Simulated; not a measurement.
## BaPbO3 (model cell, started as cubic perovskite with Pb in the octahedra), mode at q = (-0.5, -0.5, -0.5) of 163.4i cm⁻¹, pattern of space group no. 74: energy from the parent against largest atomic shift, fitted and tested on a withheld row

System: BaPbO3 (model cell, started as cubic perovskite with Pb in the octahedra), mode at q = (-0.5, -0.5, -0.5) of 163.4i cm⁻¹, pattern of space group no. 74, 2 Ba, 2 Pb and 6 O in the cell. Cell as run: a = 6.054, b = 6.054, c = 6.054 Å, angles 90.0, 60.0, 60.0°, 10 atoms. From the study “BaPbO3 (model cell, started as cubic perovskite with Pb in the octahedra): following an unstable mode”.

Method: DFT PBEsol, scalar-relativistic, plane waves, PAW; PAW set soft_1. Settings shared by all rows: cutoff 420 eV, 8×8×8 k-mesh. Of the 4 patterns followed to their end from this parent, this one reaches the lowest energy. Another end point lies within 1 meV/atom; how such a difference moves with mesh and cutoff was not tested. Each path keeps the symmetry of its pattern, so a lower phase may lie along a pattern not tried. Spin-orbit coupling is left out, which can matter for the heavy elements here. The starting cell was built on a prototype and not taken from a measurement, so the phase need not exist.

The table, with one value held back:

```
largest atomic shift (Å)  energy from the parent (meV/atom)
                       0                               0.00
                    0.04                              -0.47
                    0.08                              -1.85
                    0.14                              -5.44
                    0.22                             -12.25
                    0.32                                  ?
                    0.45                             -27.57
                     0.6                             -11.87
```

Q: Choose a law, fit it, and give the withheld energy from the parent (largest atomic shift = 0.32 Å).

**Law.** Measured from the parent, where it is zero, the energy is expanded in even powers of the amplitude, as for a mode whose two signs are alike. In symbols, E = c2 u² + c4 u⁴ + c6 u⁶, with energy from the parent in meV/atom.

**Fit.** Least squares on 6 rows gives c2 = -293.349, c4 = 844.517 and c6 = -336.806.

```
largest atomic shift (Å)  computed      fit  computed − fit
                    0.04     -0.47   -0.467          -0.003
                    0.08     -1.85   -1.843          -0.007
                    0.14     -5.44   -5.428          -0.012
                    0.22    -12.25  -12.258           0.008
                    0.45    -27.57  -27.569          -0.001
                     0.6    -11.87  -11.870           0.000
```

The quadratic term is negative, so the parent is unstable along this mode; the fit's minimum lies at u = 0.444 Å, 27.6 meV/atom down.

**Prediction.** At largest atomic shift = 0.32 Å the law predicts -21.545 meV/atom. The computed value is -21.44 meV/atom, 0.105 above the prediction (0.5 % of it). The row lies between fitted rows, so this is an interpolation. The miss is 16 times the rms residual of the fit, 0.007.

Measured cost of this study's runs, whether or not they are used above (PBEsol, BaPbO3, cutoff 420 eV), all on 4 threads of Arm Neoverse V1, shared host:

| run | atoms | k-mesh | q-mesh | runs | wall time |
| --- | --- | --- | --- | --- | --- |
| SCF | 5 | 4×4×4 | – | 1 | 0.78 s |
| cell relaxation | 5 | 8×8×8 | – | 2 | 5.9 to 6.1 s each |
| DFPT phonons | 5 | 8×8×8 | – | 1 | 34 s |
| DFPT phonons | 5 | 8×8×8 | 4×4×4 | 1 | 13 min |
| SCF | 10 | 8×8×8 | – | 24 | 5.3 to 17 s each |
| cell relaxation | 10 | 8×8×8 | – | 3 | 21 to 75 s each |
| DFPT phonons | 10 | 8×8×8 | – | 1 | 13 min |
| cell relaxation | 10 | 6×6×6 | – | 1 | 21 s |
| DFPT phonons | 10 | 6×6×6 | – | 1 | 7 min |

[Logs are printed without paths, hosts, clocks, repeated set-up lines and the standing remarks that a program may print on its own settings, such as how far it seeks lower states.]

[Hosts, paths, dates, database ids (printed as entryN), source tags and the programs' standing remarks are cut or masked in the printed files.]
